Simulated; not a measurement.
Records of electronic-structure calculations.

```
! title: Stack of 1T-NiI2 under honeycomb ZnS, shifted by two thirds of the diagonal in a perpendicular field
! method: plane-wave DFT, PBE+U-D4, built-in PAW (and 2 further levels or steps)
! program: unnamed code
! settings of one run: cutoff 420 eV, 12×12×1 k-mesh, smearing width 0.05 eV, collinear spin, 2 layers, PAW set soft 2, Hubbard terms Ni d U_eff 3 eV, starting moments 0.19 1.36 0.19 0 0 μB
! cost: 11 runs, 17 min in all on 4 threads of Arm Neoverse V1, shared host (the runs of this entry)
! notes: The run is spin-polarised, with a total moment of 2.00 μB a cell (absolute 2.08). The program’s warnings: stability check not made and xc potential rough in thin density. Semilocal functionals give gaps that are too small, and excitons are not included. Spin-orbit coupling is left out, which matters for the bands of elements this heavy.
! gap without field: 0.770 eV
! ionisation energy, upper face: 5.50 eV
! electron affinity, upper face: 4.73 eV
! step between the vacuum levels: 0.0845 eV
! equivalent conductor thickness, atoms held: 8.08 Å
! equivalent conductor thickness, atoms relaxed: 9.24 Å
CELL_PARAMETERS angstrom
3.88425 0.00000 0.00000
-1.94213 3.36386 0.00000
0.00000 0.00000 25.09023
ATOMIC_POSITIONS crystal
I 0.66667 0.33333 0.35871
Ni 0.00000 0.00000 0.42049
I 0.33333 0.66667 0.48249
S 0.33333 0.66667 0.64129
Zn 0.00000 0.00000 0.63841
```

[Logs are printed without paths, hosts, clocks, repeated set-up lines and the standing remarks that a program may print on its own settings, such as how far it seeks lower states.]

[Hosts, paths, dates, database ids (printed as entryN), source tags and the programs' standing remarks are cut or masked in the printed files.]

[Maps of the electrostatic potential energy from the program leave out the sawtooth potential of an applied field or a dipole correction, so their vacuum need not be flat; planar profiles and work functions include it.]
